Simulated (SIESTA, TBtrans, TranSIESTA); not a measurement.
# two K(100) faces with their outer planes 3.2 Å apart: electron transport, part 3 of 5

How does two K(100) faces with their outer planes 3.2 Å apart carry current as the voltage rises? The current runs along the third cell vector; the first and last atoms are layers of the leads.

SIESTA 5.4.2, TranSIESTA 5.4.2 and TBtrans 5.4.2; PBEsol, numerical atomic orbitals (SZP), PseudoDojo norm-conserving files converted to PSML; Green functions with half-infinite leads (the session's first sound run).

So far, transmission at the Fermi level: step 4 (transmission at zero bias, case first run) 1.14. Also open channels of the lead: step 4 1.21.

**6. Transmission and current under bias, case first run, bias 0.25 V**

This step: PBEsol, numerical atomic orbitals (SZP), PseudoDojo norm-conserving files converted to PSML; open system by non-equilibrium Green functions (TBtrans 5.4.2).

The transmission is formed anew from the Hamiltonian under bias, and the current is its integral weighted by the difference of the leads' Fermi functions.

TBT.fdf

```
TS.Voltage 0.25 eV
%block TBT.k
  10 0 0 0.0
  0 10 0 0.0
  0 0 1 0.0
%endblock TBT.k
%block TBT.Contour.line
  from -1.02 eV to 1.02 eV
  delta 0.04 eV
  method mid-rule
%endblock TBT.Contour.line
TBT.T.Bulk true
TBT.DOS.Gf true
TBT.T.Eig 0
TBT.Elecs.Eta 0.0001 eV
%include DEV.fdf
```

Launch:

```bash
$ OMP_NUM_THREADS=1 mpirun -n 4 tbtrans TBT.fdf > main.tbt0.25.out
```

What it wrote:

```text
[set-up: chosen lines alone; mixer, timer, moment and ruler lines and repeats of a warning are left out throughout]
                           *  WELCOME TO TBtrans  *
reinit: Reading from file TBT.fdf
reinit: System Label: DEV
tbt: Number of transport k-points = 52
tbt: Electronic temperature (reference)             =  300.0000 K
tbt: Voltage                                        =    0.2500 Volts
tbt:           >> Electrodes <<
tbt: >> Left
tbt:   Chemical shift                               =    0.125000 eV
tbt:   Electronic temperature                       =  300.000000 K
tbt:   Electrode self-energy imaginary Eta          =  0.1000E-03 eV
tbt: >> Right
tbt:   Chemical shift                               =   -0.125000 eV
tbt:   Electronic temperature                       =  300.000000 K
tbt:   Electrode self-energy imaginary Eta          =  0.1000E-03 eV
ts:              >> TBtrans contour <<
 Left principal cell is perfect!
 Right principal cell is perfect!
Region (4): [A]-device
  [ 5 -- 8 ]
  [ 1 -- 4 ]
  [ 5 -- 8 ]
  [ 9 -- 12 ]
  [ 5 -- 8 ]
Region (2): [TRI] device region
tbt: [memory] sum of electrode and sparse: 594.500 kB
tbt: Estimated file size of DEV.TBT.nc: 1.006 MB
[...]
Currents (ensure entire Fermi function window):
Left -> Right, V [V] / I [A]: 0.250000     V / 0.105616E-04 A
Left -> Right, V [V] / P [W]: 0.250000     V / -.126995E-05 W
```

Run time: 5 s. Hardware: 4 MPI ranks of Arm Neoverse V1, shared host; peak memory 0.18 GiB.

This step gave:

* transmission at the Fermi level: 1.064
* current: 2.11e-5 A, both spins

One spin; bias 0.25 V. The transmission by energy, zero at the mean Fermi level:

energy (eV), transmission and a bar from the least value:
```
   -1.000       0.58 
   -0.960       0.58 
   -0.880       0.66 ###
   -0.840       0.66 ###
   -0.800       0.66 ###
   -0.720       0.66 ###
   -0.680       0.67 ###
   -0.640       0.67 ###
   -0.560       0.79 ########
   -0.520       0.86 ###########
   -0.440       0.86 ###########
   -0.400       0.86 ###########
   -0.360       0.94 ##############
   -0.280       0.94 ##############
   -0.240       0.94 ##############
   -0.200       0.98 ###############
   -0.120       0.98 ###############
   -0.080       1.06 ##################
   -0.040       1.06 ##################
    0.000       1.06 ###################
    0.040       1.10 ####################
    0.080       1.18 #######################
    0.120       1.18 #######################
    0.200       1.18 #######################
    0.240       1.26 ##########################
    0.280       1.26 ##########################
    0.360       1.34 #############################
    0.400       1.34 #############################
    0.440       1.34 #############################
    0.520       1.36 ##############################
    0.560       1.28 ###########################
    0.640       1.14 ######################
    0.680       1.09 ###################
    0.720       1.12 #####################
    0.800       1.18 #######################
    0.840       1.15 ######################
    0.880       0.97 ###############
    0.960       1.01 ################
    1.000       0.85 ##########
```

The current is 21.1 μA for both spins, so I/V is 1.09 G0. TBtrans prints one spin, half of that. By hand: Landauer's sum over the window from -0.125 to 0.125 eV: T at five even points is 0.985, 1.06, 1.06, 1.15, 1.18, Simpson's rule gives a mean of 1.09, and I ≈ 77.48 µS × 1.09 × 0.25 V = 21.2 μA, with sharp Fermi edges.

**7. Self-consistent junction under bias, case first run, bias 0.5 V**

This step: PBEsol, numerical atomic orbitals (SZP), PseudoDojo norm-conserving files converted to PSML; open system by non-equilibrium Green functions (TranSIESTA 5.4.2).

The bias moves on to 0.5 V from the last converged density.

DEV.fdf

```
SystemLabel DEV
NumberOfAtoms 12
NumberOfSpecies 1
%block ChemicalSpeciesLabel
  1 19 K
%endblock ChemicalSpeciesLabel
LatticeConstant 1.0 Ang
%block LatticeVectors
  5.280000 0.000000 0.000000
  0.000000 5.280000 0.000000
  0.000000 0.000000 32.240000
%endblock LatticeVectors
AtomicCoordinatesFormat Ang
%block AtomicCoordinatesAndAtomicSpecies
  0.000000 0.000000 1.320000 1
  2.640000 2.640000 3.960000 1
  0.000000 0.000000 6.600000 1
  2.640000 2.640000 9.240000 1
  0.000000 0.000000 11.880000 1
  2.640000 2.640000 14.520000 1
  0.000000 0.000000 17.720000 1
  2.640000 2.640000 20.360000 1
  0.000000 0.000000 23.000000 1
  2.640000 2.640000 25.640000 1
  0.000000 0.000000 28.280000 1
  2.640000 2.640000 30.920000 1
%endblock AtomicCoordinatesAndAtomicSpecies
XC.Functional GGA
XC.Authors PBEsol
PAO.BasisSize SZP
PAO.EnergyShift 0.01 Ry
PAO.SplitNorm 0.15
Mesh.Cutoff 300 Ry
ElectronicTemperature 300 K
Spin non-polarized
MaxSCFIterations 120
SCF.MustConverge true
SCF.DM.Tolerance 0.002
SCF.H.Tolerance 0.03 eV
TS.SCF.DM.Tolerance 0.0001
TS.SCF.H.Tolerance 3.675e-04 Ry
SCF.Mixer.Method Pulay
SCF.Mixer.Weight 0.05
SCF.Mixer.History 4
WriteMullikenPop 1
%block kgrid.MonkhorstPack
  6 0 0 0.0
  0 6 0 0.0
  0 0 2 0.0
%endblock kgrid.MonkhorstPack
%block TS.Elecs
  Left
  Right
%endblock TS.Elecs
%block TS.Elec.Left
  HS ELEC.TSHS
  DM-init bulk
  chemical-potential Left
  semi-inf-direction -A3
  electrode-position 1
  bulk true
  Eta 0.0001 eV
  Out-of-core true
  tbt.Out-of-core false
%endblock TS.Elec.Left
%block TS.Elec.Right
  HS ELEC.TSHS
  DM-init bulk
  chemical-potential Right
  semi-inf-direction +A3
  electrode-position end -1
  bulk true
  Eta 0.0001 eV
  Out-of-core true
  tbt.Out-of-core false
%endblock TS.Elec.Right
%block TS.ChemPots
  Left
  Right
%endblock TS.ChemPots
%block TS.ChemPot.Left
  mu V/2
  contour.eq
    begin
      C-Left
      T-Left
    end
%endblock TS.ChemPot.Left
%block TS.Contour.C-Left
  part circle
  from -60.0 eV + V/2 to -10 kT + V/2
  points 40
  method g-legendre
%endblock TS.Contour.C-Left
%block TS.Contour.T-Left
  part tail
  from prev to inf
  points 10
  method g-fermi
%endblock TS.Contour.T-Left
%block TS.ChemPot.Right
  mu -V/2
  contour.eq
    begin
      C-Right
      T-Right
    end
%endblock TS.ChemPot.Right
%block TS.Contour.C-Right
  part circle
  from -60.0 eV - V/2 to -10 kT - V/2
  points 40
  method g-legendre
%endblock TS.Contour.C-Right
%block TS.Contour.T-Right
  part tail
  from prev to inf
  points 10
  method g-fermi
%endblock TS.Contour.T-Right
TS.Elecs.Neglect.Principal true
TS.Contours.Eq.Pole 2.5 eV
%block TS.Contours.nEq
  neq
%endblock TS.Contours.nEq
%block TS.Contour.nEq.neq
  part line
  from -|V|/2 - 5 kT to |V|/2 + 5 kT
  delta 0.02 eV
  method mid-rule
%endblock TS.Contour.nEq.neq
Diag.ParallelOverK true
SaveElectrostaticPotential true
DM.UseSaveDM true
SolutionMethod transiesta
TS.Voltage 0.5 eV
TS.SCF.dQ.Converge false
TS.Contours.nEq.Eta 0.005 eV
```

Launch:

```bash
$ OMP_NUM_THREADS=1 mpirun -n 4 siesta DEV.fdf > main.scf0.5.out
```

What it wrote:

```text
[...]
initatomlists: Number of atoms, orbitals, and projectors:     12    96   216
siesta: k-grid: Number of k-points = 46
ts: Voltage                                         =    0.5000 Volts
Attempting to read DM, EDM from TSDE file... Succeeded...
InitMesh: MESH = 60 x 60 x 360 = 1296000
[...]
iscf     Eharris(eV)        E_KS(eV)     FreeEng(eV)     dDmax    Ef(eV) dHmax(eV)
[...]
ts-scf:   13   -12931.422402   -12931.432836   -12931.432836  0.000802 -2.801540  0.004963
ts-q:    35.773    35.734     0.240    35.734     0.253  0.739E-03
[...]
ts-scf:   15   -12931.429859   -12931.432391   -12931.432391  0.000147 -2.801540  0.002688
ts-q:    35.774    35.734     0.240    35.734     0.253  0.613E-03
ts-scf:   16   -12931.432143   -12931.432264   -12931.432264  0.000070 -2.801540  0.001852
[...]
SCF Convergence by DM+H criterion
max |DM_out - DM_in|         :     0.0000701118
max |H_out - H_in|      (eV) :     0.0018521405
     Q(TS) - Q(dev)          :     0.0006133107
SCF cycle converged after 16 iterations
Total charge                  [Q]  :    108.00061
Excess charge                [dQ]  :  6.13311E-04
siesta:         Total =   -9786.510751
siesta:         Fermi =      -2.801540
Job completed
```

Run time: 31 s. Hardware: 4 MPI ranks; peak memory 1 GiB.

Electrostatic, planar mean. Potential energy less that at 0 V, bias 0.5 V against z:

z (Å), potential energy less that at 0 V, bias 0.5 V (eV) and a bar from the least value:
```
        0      0.250 #############################
        2      0.256 ##############################
        4      0.260 ##############################
        6      0.263 ##############################
        8      0.262 ##############################
       10      0.175 #########################
       12      0.018 #################
       14     -0.001 ###############
       16     -0.033 ##############
       18     -0.089 ###########
       20     -0.140 ########
       22     -0.227 ###
       24     -0.283 
       26     -0.277 
       28     -0.268 #
       30     -0.259 #
       32     -0.252 ##
```

The open region is not held to a fixed charge; it ends 6.1e-4 electron over neutrality, which is small. Over a third of the bias falls in the electrode layers or within 2 Å of them; a longer scattering region was not tried.

**8. Transmission and current under bias, case first run, bias 0.5 V**

This step: PBEsol, numerical atomic orbitals (SZP), PseudoDojo norm-conserving files converted to PSML; open system by non-equilibrium Green functions (TBtrans 5.4.2).

TBT.fdf: that of step 6 with these lines changed.

```diff
@@ -1,2 +1,2 @@
-TS.Voltage 0.25 eV
+TS.Voltage 0.5 eV
 %block TBT.k
```

Launch:

```bash
$ OMP_NUM_THREADS=1 mpirun -n 4 tbtrans TBT.fdf > main.tbt0.5.out
```

What it wrote:

```text
[set-up: chosen lines alone; mixer, timer, moment and ruler lines and repeats of a warning are left out throughout]
                           *  WELCOME TO TBtrans  *
reinit: Reading from file TBT.fdf
reinit: System Label: DEV
tbt: Number of transport k-points = 52
tbt: Electronic temperature (reference)             =  300.0000 K
tbt: Voltage                                        =    0.5000 Volts
tbt:           >> Electrodes <<
tbt: >> Left
tbt:   Chemical shift                               =    0.250000 eV
tbt:   Electronic temperature                       =  300.000000 K
[...]
tbt:   Chemical shift                               =   -0.250000 eV
tbt:   Electronic temperature                       =  300.000000 K
tbt:   Electrode self-energy imaginary Eta          =  0.1000E-03 eV
ts:              >> TBtrans contour <<
 Left principal cell is perfect!
 Right principal cell is perfect!
Region (4): [A]-device
  [ 5 -- 8 ]
  [ 1 -- 4 ]
  [ 5 -- 8 ]
  [ 9 -- 12 ]
  [ 5 -- 8 ]
Region (2): [TRI] device region
tbt: [memory] sum of electrode and sparse: 594.500 kB
tbt: Estimated file size of DEV.TBT.nc: 1.006 MB
[...]
Currents (ensure entire Fermi function window):
Left -> Right, V [V] / I [A]: 0.500000     V / 0.196636E-04 A
Left -> Right, V [V] / P [W]: 0.500000     V / -.467513E-05 W
```

Run time: 4.9 s. Hardware: 4 MPI ranks; peak memory 0.18 GiB.

One spin; bias 0.5 V. Transmission against energy, zero at the mean Fermi level:

| energy (eV) | transmission |
| --- | --- |
| -1.000 | 0.447 |
| -0.920 | 0.530 |
| -0.800 | 0.575 |
| -0.720 | 0.650 |
| -0.600 | 0.659 |
| -0.520 | 0.665 |
| -0.440 | 0.773 |
| -0.320 | 0.852 |
| -0.240 | 0.922 |
| -0.160 | 0.933 |
| -0.040 | 0.977 |
| 0.000 | 0.981 |
| 0.040 | 1.05 |
| 0.160 | 1.09 |
| 0.240 | 1.17 |
| 0.320 | 1.17 |
| 0.360 | 1.22 |
| 0.440 | 1.18 |
| 0.520 | 1.06 |
| 0.600 | 1.06 |
| 0.720 | 1.21 |
| 0.800 | 1.11 |
| 0.920 | 0.834 |
| 1.000 | 0.894 |

The current is 39.3 μA for both spins, so I/V is 1.02 G0. TBtrans prints one spin, half of that. By hand: Landauer's sum over the window from -0.25 to 0.25 eV: T at five even points is 0.905, 0.936, 0.981, 1.06, 1.17, Simpson's rule gives a mean of 1.00, and I ≈ 77.48 µS × 1.00 × 0.5 V = 38.9 μA, with sharp Fermi edges.

**9. Self-consistent junction under bias, case first run, bias 0.75 V**

This step: PBEsol, numerical atomic orbitals (SZP), PseudoDojo norm-conserving files converted to PSML; open system by non-equilibrium Green functions (TranSIESTA 5.4.2).

The bias moves on to 0.75 V from the last converged density.

DEV.fdf: that of step 7 with these lines changed.

```diff
@@ -135,3 +135,3 @@
 SolutionMethod transiesta
-TS.Voltage 0.5 eV
+TS.Voltage 0.75 eV
 TS.SCF.dQ.Converge false
```

Launch:

```bash
$ OMP_NUM_THREADS=1 mpirun -n 4 siesta DEV.fdf > main.scf0.75.out
```

What it wrote:

```text
[...]
initatomlists: Number of atoms, orbitals, and projectors:     12    96   216
siesta: k-grid: Number of k-points = 46
ts: Voltage                                         =    0.7500 Volts
Attempting to read DM, EDM from TSDE file... Succeeded...
InitMesh: MESH = 60 x 60 x 360 = 1296000
[...]
iscf     Eharris(eV)        E_KS(eV)     FreeEng(eV)     dDmax    Ef(eV) dHmax(eV)
[...]
ts-scf:   10   -12931.481621   -12931.507366   -12931.507366  0.001453 -2.801540  0.012655
ts-q:    35.813    35.734     0.207    35.734     0.244 -0.168E-02
[...]
ts-scf:   12   -12931.500018   -12931.502801   -12931.502801  0.000132 -2.801540  0.005207
ts-q:    35.813    35.734     0.207    35.734     0.244 -0.202E-02
ts-scf:   13   -12931.502087   -12931.502438   -12931.502438  0.000081 -2.801540  0.003455
[...]
SCF Convergence by DM+H criterion
max |DM_out - DM_in|         :     0.0000810974
max |H_out - H_in|      (eV) :     0.0034550494
     Q(TS) - Q(dev)          :    -0.0020205766
SCF cycle converged after 13 iterations
Total charge                  [Q]  :    107.99798
Excess charge                [dQ]  : -2.02058E-03
siesta:         Total =   -9786.580925
siesta:         Fermi =      -2.801540
Job completed
```

Run time: 28 s. Hardware: 4 MPI ranks; peak memory 1 GiB.

Electrostatic, planar mean. Potential energy less that at 0 V, bias 0.75 V against z:

z (Å), potential energy less that at 0 V, bias 0.75 V (eV) and a bar from the least value:
```
        0      0.375 ##############################
        2      0.379 ##############################
        4      0.380 ##############################
        6      0.378 ##############################
        8      0.367 ##############################
       10      0.198 #######################
       12     -0.096 ############
       14     -0.096 ############
       16     -0.089 ############
       18     -0.149 ##########
       20     -0.233 #######
       22     -0.352 ###
       24     -0.424 
       26     -0.412 
       28     -0.397 #
       30     -0.386 #
       32     -0.378 ##
```

The open region is not held to a fixed charge; it ends 0.0020 electron under neutrality, which is small. Over a third of the bias falls in the electrode layers or within 2 Å of them; a longer scattering region was not tried.

**10. Transmission and current under bias, case first run, bias 0.75 V**

This step: PBEsol, numerical atomic orbitals (SZP), PseudoDojo norm-conserving files converted to PSML; open system by non-equilibrium Green functions (TBtrans 5.4.2).

TBT.fdf: that of step 8 with these lines changed.

```diff
@@ -1,2 +1,2 @@
-TS.Voltage 0.5 eV
+TS.Voltage 0.75 eV
 %block TBT.k
```

Launch:

```bash
$ OMP_NUM_THREADS=1 mpirun -n 4 tbtrans TBT.fdf > main.tbt0.75.out
```

What it wrote:

```text
[set-up: chosen lines alone; mixer, timer, moment and ruler lines and repeats of a warning are left out throughout]
                           *  WELCOME TO TBtrans  *
reinit: Reading from file TBT.fdf
reinit: System Label: DEV
tbt: Number of transport k-points = 52
tbt: Electronic temperature (reference)             =  300.0000 K
tbt: Voltage                                        =    0.7500 Volts
tbt:           >> Electrodes <<
tbt: >> Left
tbt:   Chemical shift                               =    0.375000 eV
tbt:   Electronic temperature                       =  300.000000 K
[...]
tbt:   Chemical shift                               =   -0.375000 eV
tbt:   Electronic temperature                       =  300.000000 K
tbt:   Electrode self-energy imaginary Eta          =  0.1000E-03 eV
ts:              >> TBtrans contour <<
 Left principal cell is perfect!
 Right principal cell is perfect!
Region (4): [A]-device
  [ 5 -- 8 ]
  [ 1 -- 4 ]
  [ 5 -- 8 ]
  [ 9 -- 12 ]
  [ 5 -- 8 ]
Region (2): [TRI] device region
tbt: [memory] sum of electrode and sparse: 594.500 kB
tbt: Estimated file size of DEV.TBT.nc: 1.006 MB
[...]
Currents (ensure entire Fermi function window):
Left -> Right, V [V] / I [A]: 0.750000     V / 0.261726E-04 A
Left -> Right, V [V] / P [W]: 0.750000     V / -.924638E-05 W
```

Elapsed: 4.9 s, on 4 MPI ranks; peak memory 0.19 GiB.

One spin; bias 0.75 V. Table of transmission by energy, zero at the mean Fermi level:

| energy (eV) | transmission |
| --- | --- |
| -1.000 | 0.386 |
| -0.920 | 0.406 |
| -0.800 | 0.485 |
| -0.720 | 0.540 |
| -0.600 | 0.615 |
| -0.520 | 0.639 |
| -0.440 | 0.653 |
| -0.320 | 0.734 |
| -0.240 | 0.812 |
| -0.160 | 0.836 |
| -0.040 | 0.912 |
| 0.000 | 0.922 |
| 0.040 | 0.934 |
| 0.160 | 1.00 |
| 0.200 | 1.03 |
| 0.240 | 1.02 |
| 0.320 | 0.976 |
| 0.440 | 0.864 |
| 0.520 | 0.950 |
| 0.600 | 1.11 |
| 0.720 | 1.00 |
| 0.800 | 0.949 |
| 0.920 | 1.19 |
| 1.000 | 1.17 |

The current is 52.3 μA for both spins, so I/V is 0.901 G0. TBtrans prints one spin, half of that.

**11. Transmission and current under bias, case first run, bias 1 V**

The self-consistent run for this step, of the same form as before, is left out; it ended after 13 cycles with 0.0056 electron out of balance.

TBT.fdf: that of step 10 with these lines changed.

```diff
@@ -1,2 +1,2 @@
-TS.Voltage 0.75 eV
+TS.Voltage 1.0 eV
 %block TBT.k
```

Launch:

```bash
$ OMP_NUM_THREADS=1 mpirun -n 4 tbtrans TBT.fdf > main.tbt1.out
```

What it wrote:

```text
[set-up: chosen lines alone; mixer, timer, moment and ruler lines and repeats of a warning are left out throughout]
                           *  WELCOME TO TBtrans  *
reinit: Reading from file TBT.fdf
reinit: System Label: DEV
tbt: Number of transport k-points = 52
tbt: Electronic temperature (reference)             =  300.0000 K
tbt: Voltage                                        =    1.0000 Volts
tbt:           >> Electrodes <<
tbt: >> Left
tbt:   Chemical shift                               =    0.500000 eV
tbt:   Electronic temperature                       =  300.000000 K
[...]
tbt:   Chemical shift                               =   -0.500000 eV
tbt:   Electronic temperature                       =  300.000000 K
tbt:   Electrode self-energy imaginary Eta          =  0.1000E-03 eV
ts:              >> TBtrans contour <<
 Left principal cell is perfect!
 Right principal cell is perfect!
Region (4): [A]-device
  [ 5 -- 8 ]
  [ 1 -- 4 ]
  [ 5 -- 8 ]
  [ 9 -- 12 ]
  [ 5 -- 8 ]
Region (2): [TRI] device region
tbt: [memory] sum of electrode and sparse: 594.500 kB
tbt: Estimated file size of DEV.TBT.nc: 1.006 MB
[...]
Currents (ensure entire Fermi function window):
Left -> Right, V [V] / I [A]:  1.00000     V / 0.309278E-04 A
Left -> Right, V [V] / P [W]:  1.00000     V / -.143160E-04 W
```

It took 4.8 s on 4 MPI ranks; peak memory 0.19 GiB.

One spin; bias 1 V. Table of transmission by energy, zero at the mean Fermi level:

energy (eV), transmission and a bar from the least value:
```
   -1.000       0.32 
   -0.920       0.36 #
   -0.880       0.38 ##
   -0.800       0.41 ###
   -0.720       0.44 ####
   -0.640       0.50 ######
   -0.600       0.54 #######
   -0.520       0.57 ########
   -0.440       0.63 ##########
   -0.360       0.65 ###########
   -0.320       0.66 ###########
   -0.240       0.67 ###########
   -0.160       0.78 ###############
   -0.120       0.81 ################
   -0.040       0.84 #################
    0.000       0.87 ##################
    0.040       0.90 ###################
    0.080       0.91 ###################
    0.120       0.88 ##################
    0.160       0.85 #################
    0.240       0.83 #################
    0.320       0.82 ################
    0.360       0.87 ##################
    0.440       0.99 ######################
    0.480       1.01 #######################
    0.520       0.93 ####################
    0.600       0.89 ##################
    0.640       0.91 ###################
    0.720       1.00 ######################
    0.800       1.17 ############################
    0.880       1.16 ############################
    0.920       1.24 ##############################
    1.000       1.21 #############################
```

The current is 61.9 μA for both spins, so I/V is 0.798 G0. TBtrans prints one spin, half of that.

(Part 3 of 5 ends here.)

[Logs are printed without paths, hosts, clocks, repeated set-up lines and the standing remarks that a program may print on its own settings, such as how far it seeks lower states.]

[Hosts, paths, dates, database ids (printed as entryN), source tags and the programs' standing remarks are cut or masked in the printed files.]

[The hand estimate by Mott's formula is printed only where it lies within 25 % of the full integral.]
